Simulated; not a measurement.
# Ge2WN4 (MoSi2N4-type monolayer): band gap by G0W0 on PBE

How far does one-shot GW move the PBE gap of Ge2WN4 (MoSi2N4-type monolayer)?

Main program and level: unnamed code; PBE, then G0W0 on it, plane waves, PAW.

### 1. Starting point

The cell holds 7 atoms: 1 W, 4 N and 2 Ge. Its edges and angles: a = 3.023 Å, b = 3.023 Å, c = 38.000 Å, α = 90.0°, β = 90.0°, γ = 120.0°. Vacuum lies along c.

The structure was relaxed with PBE. The runs that relaxed it are not among those shown. Spin-orbit coupling is left out unless a step names it. The Coulomb interaction is cut off across the vacuum.

### 2. The PBE band structure

Levels along a band path, at the cheap level, show where the edges lie and whether the meshes to come will hold them.

This step: DFT, PBE, plane waves, PAW; PAW set soft_1.

The input, input.yaml:

```yaml
crystal:
  lattice:
    - [3.0225679901, 0.0, 0.0]
    - [-1.511283995, 2.6176206641, 0.0]
    - [0.0, 0.0, 38.0]
  atoms:
    - { symbol: W, position: [0.0, 0.0, 0.5] }
    - { symbol: "N", position: [0.3333333333, 0.6666666667, 0.5320268673] }
    - { symbol: "N", position: [0.3333333333, 0.6666666667, 0.4679731327] }
    - { symbol: Ge, position: [0.3333333333, 0.6666666667, 0.5814330809] }
    - { symbol: Ge, position: [0.3333333333, 0.6666666667, 0.4185669191] }
    - { symbol: "N", position: [0.6666666667, 0.3333333333, 0.5976206751] }
    - { symbol: "N", position: [0.6666666667, 0.3333333333, 0.4023793249] }
  periodic: [true, true, false]
kpoints:
  mp_grid: { grid: [9, 9, 1] }
  band_path:
    path:
      - [0, 0, 0]
      - [0.5, 0, 0]
      - [0.3333333333333, 0.3333333333333, 0]
      - [0, 0, 0]
    npoints: 10
hamiltonian:
  xc: pbe
  pseudopotentials: { kind: paw, paw: { folder: soft_1 } }
scf:
  occupations: { method: fermi_dirac, width: 0.02 }
  n_extra_bands: 6
output:
  eigenvalues: true
  write_density: true
  write_potential: true
  elf: true
  volumetric_format: npy
```

The run is started by

```sh
dft run input.yaml --threads 4 --pin off --max-ram 17510MiB --backend cpu --events-out ev --progress --plain --runs-dir out
```

Numbers of over 12 decimals in the logs are rounded to 6 here.

Output:

```text
scf.n_extra_bands = 6 over 31 filled bands (N_el = 62.0): the run solves 37 bands
Engine: dft, aarch64-unknown-linux-gnu
Pseudopotentials: kind: paw
Pseudopotential: W, paw, valence charge 14, recommended cutoff 420 eV (normal), soft_1/W.paw
Pseudopotential: N, paw, valence charge 5, recommended cutoff 420 eV (normal), soft_1/N.paw
Pseudopotential: Ge, paw, valence charge 14, recommended cutoff 420 eV (normal), soft_1/Ge.paw
Functional definition: PBE
  parameter kappa = 0.804
  parameter beta = 0.066725
  exchange = pbe_x(kappa = kappa, mu = beta*pi^2/3)
  correlation = pbe_c(beta = beta)
Crystal: 7 atoms, lattice volume = 300.654 Å³
Basis set: ecut = 420 eV, 5767 PW (Γ)
Bands: 37, of which v1, the nominal top of the filled ones, is band 31 counted from 1 (30 counted from 0)
Symmetry: 12 space group operations
Space group: P-6m2 (ITA 187), of the structure as read, at distance tolerance 6.7e-5 Å
k-points: 12 of 81 (time reversal used)
Non-local potential: W, projectors of the file, l = 0: 3, l = 1: 2, l = 2: 2, l = 3: 1
Non-local potential: N, projectors of the file, l = 0: 2, l = 1: 2, l = 2: 1
Non-local potential: Ge, projectors of the file, l = 0: 2, l = 1: 2, l = 2: 3, l = 3: 1
PAW form: soft (Blöchl's): semilocal exchange-correlation on the pseudo side does not see the compensation charge
PAW one-centre angular grid: W, 590 points (default); XC on 64 Gauss nodes
PAW one-centre angular grid: N, 110 points (default); XC on 64 Gauss nodes
PAW one-centre angular grid: Ge, 590 points (default); XC on 64 Gauss nodes
Initial density: superposition of atomic densities (neutral atoms: chi_scale 0, normalization atom)
Initial wavefunctions: pseudopotential atomic-orbital guess
Functional: x = pbe(κ = 0.804, μ = 0.219515), c = pbe(β = 0.066725)
SCF iter   1: F=—  HF=-20520.327316 eV  |F-HF|=—  |Δ(HF+E_count)|=         —  Δρ=8.75e-2  dr2=2.60e1  ethr=3.10e-3  ⟨swp⟩=13.2  Hψ=3034  notcnv=0
preconditioner: auto → Resta (q_TF=auto, 2.097 Å⁻¹)  ε∞=1.8  [insulator: Δε(μ)=1.401 eV  Ē_g=17.723 eV  σ=0.020 eV  W_gap=1.00  n_scr=24 (ndim 8)  ℏωp=15.7 eV  f_vac=0.715  D(μ)=0.00/eV (n_scr^D=0)  ε∞_Penn≈1.8  vacuum switching on, ρ_ref=2.3e-2 e/Å³]
SCF iter   2: F=—  HF=-20514.704256 eV  |F-HF|=—  |Δ(HF+E_count)|=    5.62e0  Δρ=4.56e-2  dr2=7.64e0  ethr=3.10e-3  ⟨swp⟩=5.2  Hψ=1547  notcnv=0  defer=20
SCF iter   3: F=—  HF=-20513.474380 eV  |F-HF|=—  |Δ(HF+E_count)|=    1.23e0  Δρ=1.64e-2  dr2=8.83e-1  ethr=3.10e-3  ⟨swp⟩=4.8  Hψ=1087  notcnv=0  defer=14
SCF iter   4: F=—  HF=-20513.379512 eV  |F-HF|=—  |Δ(HF+E_count)|=   9.49e-2  Δρ=8.69e-3  dr2=1.22e-1  ethr=1.42e-3  ⟨swp⟩=4.1  Hψ=861  notcnv=0  defer=16
SCF iter   5: F=—  HF=-20513.392289 eV  |F-HF|=—  |Δ(HF+E_count)|=   1.28e-2  Δρ=3.82e-3  dr2=5.53e-2  ethr=1.97e-4  ⟨swp⟩=4.8  Hψ=1064  notcnv=0  defer=16
SCF iter   6: F=—  HF=-20513.382960 eV  |F-HF|=—  |Δ(HF+E_count)|=   9.33e-3  Δρ=6.79e-4  dr2=1.98e-3  ethr=8.93e-5  ⟨swp⟩=3.8  Hψ=857  notcnv=0  defer=16
SCF iter   7: F=—  HF=-20513.382995 eV  |F-HF|=—  |Δ(HF+E_count)|=   3.50e-5  Δρ=2.86e-4  dr2=1.93e-4  ethr=3.20e-6  ⟨swp⟩=3.6  Hψ=1131  notcnv=0  defer=16
SCF iter   8: F=—  HF=-20513.383049 eV  |F-HF|=—  |Δ(HF+E_count)|=   5.39e-5  Δρ=8.65e-5  dr2=2.12e-5  ethr=3.12e-7  ⟨swp⟩=3.6  Hψ=1060  notcnv=0  defer=16
SCF iter   9: F=—  HF=-20513.383196 eV  |F-HF|=—  |Δ(HF+E_count)|=   1.47e-4  Δρ=2.38e-5  dr2=1.43e-6  ethr=3.43e-8  ⟨swp⟩=3.2  Hψ=972  notcnv=0  defer=16
SCF iter  10: F=-20513.383197 eV  HF=-20513.383197 eV  |F-HF|=7.00e-8  |Δ(HF+E_count)|=   5.61e-7  Δρ=6.44e-6  dr2=5.74e-8  ethr=1.61e-10  ⟨swp⟩=16.4  Hψ=2851  notcnv=0
SCF 1 converged in 10 iterations: F = -20513.383197 eV  dr2 = 5.74e-8
  greatest PAW one-centre occupation: 0.999 electrons in one spin orbital (limit 2), on the W atom at site 0 (counted from 0), in its partial waves of l = 0
NSCF: frozen V_eff on 31 k-points
WARN: The output density's exchange-correlation potential varies sharply where the density is thin. Do not read a vacuum level from v_tot or v_xc, or from such a field of the output density. On a cell that repeats whose density bears no net charge and no dipole along the vacuum's axis use v_es (v_loc + v_h of the components); under efield.dipole_correction with no amplitude use v_es + v_field, which holds any externa [...]
SCF converged after 10 iterations
Free energy (F): -20513.383197 eV
Harris-Foulkes:  -20513.383197 eV  (|F-HF|=7.00e-8)
Internal energy: -20513.383197 eV  (E = F + TS)
E sigma→0 (E₀):  -20513.383197 eV
Fermi energy:    -4.688146 eV
--- Per-component energies (eV) ---
  E_band       = -1481.922808
  E_kinetic    = 1119.064710
  E_local      = -289221.544165  (includes V_loc(G=0)·N_el)
  E_nonlocal   = 560.778888
  E_hartree    = 143781.590464
  E_xc         = -645.754562
  E_vxc        = -659.508696  (∫ρ·V_xc dr)
  E_paw        = -13126.964909  (= ΣΔE_a)
  E_vpaw       = -843.898549  (= ΣTr[D̂ρ^β])
  E_aug_tail   = 0.003567  (compensation charges beyond the density's cutoff)
  E_ewald      = 137019.442809
  E_smearing   = -0.000000  (= −TS)
  E_closure    = -0.000000  (closes the sum)
  Σ components = -20513.383197   (vs F -20513.383197, Δ=0.00e0)
--- Band table (eV; the first three rows and the last of 12) ---
  k-point 0: bands = [... 27 lower, -8.1559, -8.1559, -7.4632, -5.3545, -3.5086, -3.4714, -2.3756, -2.3756, ... 2 higher]
  k-point 1: bands = [... 27 lower, -8.4631, -8.3535, -7.3248, -5.3694, -3.5035, -3.0414, -2.4052, -2.0417, ... 2 higher]
  k-point 2: bands = [... 27 lower, -8.8237, -8.7904, -7.4805, -6.1324, -3.0821, -2.5689, -2.4359, -1.5864, ... 2 higher]
  k-point 11: bands = [... 27 lower, -8.5317, -8.0670, -7.9045, -5.8864, -4.0349, -1.7353, -0.8860, -0.3013, ... 2 higher]
```

Run time: 12 s. Hardware: 4 threads of Arm Neoverse V1, shared host; peak memory 0.69 GiB; 46 s of CPU time.

This step gave:

```yaml
filled_bands: 31
gap: 1.261 eV
valence_top_at: k = (0.033, 0.033, 0.000)
conduction_bottom_at: K
least_direct_gap: 1.764 eV
cell_height: 38 Å
thickness_between_outer_atoms: 7.419 Å
ionisation_potential_top_face: 5.296 eV
electron_affinity_top_face: 4.035 eV
```

The gap is indirect, with the least direct gap 0.50 eV higher.

Electronic bands along the path, in eV, zero at the top of the highest nominally filled band:

| point | band 28 | band 29 | band 30 | band 31 | band 32 | band 33 | band 34 | band 35 |
| --- | --- | --- | --- | --- | --- | --- | --- | --- |
| Γ | -2.86 | -2.86 | -2.17 | -0.06 | 1.79 | 1.82 | 2.92 | 2.92 |
| halfway | -3.49 | -3.42 | -2.23 | -1.02 | 2.31 | 2.79 | 2.87 | 3.73 |
| M | -3.09 | -2.60 | -2.23 | -1.20 | 2.23 | 2.68 | 3.10 | 3.24 |
| halfway | -3.55 | -2.82 | -2.38 | -0.99 | 2.14 | 3.39 | 3.42 | 4.11 |
| K | -3.24 | -2.77 | -2.61 | -0.59 | 1.26 | 3.56 | 4.41 | 5.00 |
| halfway | -3.25 | -3.12 | -2.27 | -1.21 | 2.44 | 3.02 | 3.05 | 4.55 |
| Γ | -2.86 | -2.86 | -2.17 | -0.06 | 1.79 | 1.82 | 2.92 | 2.92 |

Valence density in the ca plane at fractional y = 0.667, with atoms of N and Ge within 0.2 Å of it. It is the smooth field of the valence electrons, not physical close to the nuclei.

Values in e/Å³, 5 rows by 16 columns, each cell a mean:
```
 0  0  0  0  0  0  0  0  0  0  0  1  0  0  0  0
 0  0  0  0  0  0  0  0  1  0  0  1  0  0  0  0
 0  0  0  0  0  0  0  0  8  1  2  1  2  1  7  2
 0  0  0  0  0  0  0  0 16  1  3  1  2  2 14  3
 0  0  0  0  0  0  0  0  1  0  1  1  1  1  1  1
```
Columns run along c (16.0 Å, from fractional 0.20 to 0.62 of the cell), rows up along a (3.0 Å). Atoms in or near the plane, at fractional coordinates: N at (0.53, 0.33), N at (0.47, 0.33), Ge at (0.58, 0.33), Ge at (0.42, 0.33).

Electrostatic potential energy in the ca plane at fractional y = 0.667, with atoms of N and Ge within 0.2 Å of it. With pseudopotentials it is smooth inside the atoms' cores, unlike the true potential.

Values in eV, 5 rows by 16 columns, each cell a mean:
```
  0   0   0   0   0   0   0  -4  -8  -4  -6 -25 -13  -3  -7  -7
  0   0   0   0   0   0   0  -5 -15  -7  -7 -18 -11  -5 -14 -10
  0   0   0   0   0   0  -1 -11 -27 -19 -32 -10 -25 -22 -26 -21
  0   0   0   0   0   0  -1 -13 -26 -23 -39 -10 -30 -27 -26 -22
  0   0   0   0   0   0  -1  -7 -22 -11 -12 -14 -13  -9 -20 -14
```
Columns run along c (16.0 Å, from fractional 0.20 to 0.62 of the cell; values clipped at the 3rd and 97th percentile), rows up along a (3.0 Å). Atoms in or near the plane, at fractional coordinates: N at (0.53, 0.33), N at (0.47, 0.33), Ge at (0.58, 0.33), Ge at (0.42, 0.33).

### 3. One-shot GW

G0W0 replaces the xc potential by the self-energy, built once from these orbitals. Only a window of levels is corrected, while the sums run over the empty bands that the input names. This step takes PAW set soft_1 files.

This step: G0W0 on PBE, plane waves, PAW; PAW set soft_1.

input.yaml, the sections that differ from step 2:

```yaml
kpoints:
  mp_grid: { grid: [6, 6, 1] }
scf:
  occupations: { method: fixed }
  convergence: { dr2_threshold: 1.0e-10 }
gw:
  n_empty_bands: 357
  ecut_chi: 65.0
  qp_bands: [v2, c2]
  qp_kpoints: band_edges
  screening: { model: contour_deformation }
# crystal, hamiltonian: as in step 2
# output: removed
```

Output:

```text
[...]
Crystal: 7 atoms, lattice volume = 300.654 Å³
Basis set: ecut = 420 eV, 5767 PW (Γ)
Bands: 38, of which v1, the nominal top of the filled ones, is band 31 counted from 1 (30 counted from 0)
Symmetry: 12 space group operations
[...]
k-points: 7 of 36 (time reversal used)
[...]
SCF iter   1: F=—  HF=-20520.328582 eV  |F-HF|=—  |Δ(HF+E_count)|=         —  Δρ=8.76e-2  dr2=2.61e1  ethr=3.10e-3  ⟨swp⟩=6.7  Hψ=1375  notcnv=0  defer=32
[...]
SCF iter  13: F=-20513.381529 eV  HF=-20513.381529 eV  |F-HF|=2.22e-10  |Δ(HF+E_count)|=  8.11e-10  Δρ=2.07e-7  dr2=8.04e-11  ethr=1.00e-12  ⟨swp⟩=19.1  Hψ=1855  notcnv=0
SCF 1 converged in 13 iterations: F = -20513.381529 eV  dr2 = 8.04e-11
[...]
NSCF: frozen V_eff on 7 k-points
G₀W₀ screening: q 1/7
[... further progress lines ...]
SCF converged after 13 iterations
Free energy (F): -20513.381529 eV
[...]
Internal energy: -20513.381529 eV  (E = F + TS)
E sigma→0 (E₀):  -20513.381529 eV
Fermi energy:    -5.360528 eV
[...]
--- Band table (eV; the first three rows and the last of 7) ---
  k-point 0: bands = [... 27 lower, -8.1606, -8.1606, -7.4658, -5.3605, -3.5094, -3.4754, -2.3819, -2.3819, ... 3 higher]
  k-point 1: bands = [... 27 lower, -8.6529, -8.5758, -7.3833, -5.7171, -3.3071, -2.7779, -2.4354, -1.7816, ... 3 higher]
  k-point 2: bands = [... 27 lower, -8.5815, -8.3684, -7.5794, -6.6035, -2.7670, -2.6070, -2.3310, -1.8529, ... 3 higher]
  k-point 6: bands = [... 27 lower, -8.5390, -8.0675, -7.9055, -5.8928, -4.0456, -1.7398, -0.8938, -0.3039, ... 3 higher]
--- G₀W₀: contour deformation, 7 samples at zero and on the imaginary axis and 2 off it, 36 q-points, 357 empty bands' worth ---
  eigenvalues of the whole cell's RPA ε∞ on this k-mesh (on a slab, of 1 + 4πα/V) = 1.2146, 3.4739, 3.4739; static W/v taken at q = 0 is 0.459599
  bands read: the sum over 388 bands ends inside a degenerate multiplet in 1 slot, whose members it reads at an even weight; the widest, k=0: bands 388 to 389 (counted from 1) at 1/2 each
  gw.qp_kpoints: band_edges: 6 of 7 stored k-points solved, in 1 pass; an edge of the gap read off the rows below is read off those points alone
    valence top: of the k-points left out ik 4 came nearest to being solved in a further pass, in band 31 (counted from 1, as in the quasiparticle table): it holds the edge there only if its correction is more favourable than any solved in that band by at least 1.155 eV; those differ by 0.324 eV
    conduction bottom: of the k-points left out ik 4 came nearest to being solved in a further pass, in band 32 (counted from 1, as in the quasiparticle table): it holds the edge there only if its correction is more favourable than any solved in that band by at least 1.125 eV; those differ by 0.399 eV
    ik  band        ε_KS         Σx   Σc(E_QP)       V_xc       Z   E_QP_lin       E_QP  E_QP is
     0    30     -7.4658   -21.1966     3.2681   -17.6567  0.7689    -7.7511    -7.7376  root
     0    31     -5.3605   -19.0391     0.4208   -18.7823  0.7622    -5.1970    -5.1966  root
     0    32     -3.5094   -12.4993    -3.7341   -17.3091  0.7767    -2.3965    -2.4337  root
     0    33     -3.4754   -13.4642    -3.4775   -17.9012  0.7693    -2.4901    -2.5159  root
     1    30     -7.3833   -21.8043     3.3657   -18.2332  0.7445    -7.5898    -7.5887  root
     1    31     -5.7171   -20.3290     1.2358   -19.0595  0.7524    -5.7508    -5.7508  root
     1    32     -3.3071   -13.0169    -3.7244   -17.7005  0.7678    -2.3199    -2.3479  root
     1    33     -2.7779   -12.6282    -4.2468   -17.8545  0.7656    -1.7651    -1.7984  root
     2    30     -7.5794   -21.7427     3.5848   -17.8687  0.7396    -7.8713    -7.8687  root
     2    31     -6.6035   -19.7427     1.6306   -17.9597  0.7452    -6.7567    -6.7560  root
     2    32     -2.7670   -13.9195    -4.0048   -18.8306  0.7568    -1.8326    -1.8607  root
     2    33     -2.6070   -10.6112    -4.2125   -15.6146  0.7772    -1.7969    -1.8161  root
     3    30     -7.5247   -21.7294     3.7310   -17.6718  0.7375    -7.8545    -7.8513  root
     3    31     -6.5071   -19.6697     1.6587   -17.8509  0.7510    -6.6680    -6.6673  root
     3    32     -3.0697    -9.7763    -4.0945   -14.5477  0.7866    -2.3808    -2.3929  root
     3    33     -2.6198   -10.0276    -4.1616   -14.9927  0.7819    -1.7950    -1.8162  root
     5    30     -7.7157   -21.7911     3.7510   -17.7016  0.7358    -8.0576    -8.0541  root
     5    31     -6.4642   -20.2093     1.4820   -18.6572  0.7480    -6.5343    -6.5342  root
     5    32     -3.0150   -16.5039    -3.7590   -21.0991  0.7462    -2.1555    -2.1789  root
     5    33     -1.8994   -15.4140    -4.6441   -20.9772  0.7406    -0.9382    -0.9802  root
     6    30     -7.9055   -21.3675     3.8005   -17.0943  0.7323    -8.3840    -8.3781  root
     6    31     -5.8928   -20.3680     0.9936   -19.4145  0.7557    -5.8528    -5.8527  root
     6    32     -4.0456   -16.4833    -3.1064   -20.3211  0.7543    -3.3008    -3.3142  root
     6    33     -1.7398   -14.7228    -4.6428   -20.3509  0.7462    -0.7190    -0.7545  root
```

Wall time 4.2 min (4 threads); peak memory 3.4 GiB.

Numbers from this step:

* bands summed: 388
* plane waves in the screening matrix: 295
* q-points in the mesh: 36
* G0W0 gap on the mesh: 1.882 eV
* k of the valence top: 0, 0, 0
* k of the conduction bottom: 0.3333, 0.3333, 0
* starting gap on the mesh: 1.315 eV
* Z at the valence top: 0.7622
* Z at the conduction bottom: 0.7543
* least direct G0W0 gap on the computed points: 2.538 eV

The gap on the mesh goes from 1.31 eV to 1.88 eV, a correction of +0.57 eV. Between the two edge states, bare exchange in place of the xc potential would open the gap by 4.09 eV, and correlation takes back 3.53 eV. The start differs from the 1.26 eV found before because this mesh misses an edge.

Limits: finite bands, cutoff and mesh; coarse mesh for a sheet; no spin-orbit coupling. v1 is the top filled band, c1 the lowest empty one. Levels before and after the correction, in eV, zero at the valence-band top of each column:

|  | conduction bottom | valence top |
| --- | --- | --- |
| Kohn-Sham | 1.31 | 0.00 |
| G0W0 | 1.88 | 0.00 |

|  | level | occupation | energy (eV) |
| --- | --- | --- | --- |
| Kohn-Sham | Γ v2 | 2 | -2.105 |
| Kohn-Sham | Γ v1 | 2 | 0.000 |
| Kohn-Sham | Γ c1 | 0 | 1.851 |
| Kohn-Sham | Γ c2 | 0 | 1.885 |
| Kohn-Sham | (0.333 0.333 0) v2 | 2 | -2.545 |
| Kohn-Sham | (0.333 0.333 0) v1 | 2 | -0.532 |
| Kohn-Sham | (0.333 0.333 0) c1 | 0 | 1.315 |
| Kohn-Sham | (0.333 0.333 0) c2 | 0 | 3.621 |
| G0W0 | Γ v2 | 2 | -2.541 |
| G0W0 | Γ v1 | 2 | 0.000 |
| G0W0 | Γ c1 | 0 | 2.763 |
| G0W0 | Γ c2 | 0 | 2.681 |
| G0W0 | (0.333 0.333 0) v2 | 2 | -3.182 |
| G0W0 | (0.333 0.333 0) v1 | 2 | -0.656 |
| G0W0 | (0.333 0.333 0) c1 | 0 | 1.882 |
| G0W0 | (0.333 0.333 0) c2 | 0 | 4.442 |

[end of part 1 of 2]

[Paths, hosts, dates, memory and timing lines, banners, echoed tables and standing remarks are left out of the program output.]

[Logs are printed without paths, hosts, clocks, repeated set-up lines and the standing remarks that a program may print on its own settings, such as how far it seeks lower states.]

[Runs of the session that timed out or met a known fault of the program may be left out.]

[Cells called generated may have been cut or substituted from an entry of the Crystallography Open Database or the Materials Project.]

[Hosts, paths, dates, database ids (printed as entryN), source tags and the programs' standing remarks are cut or masked in the printed files.]
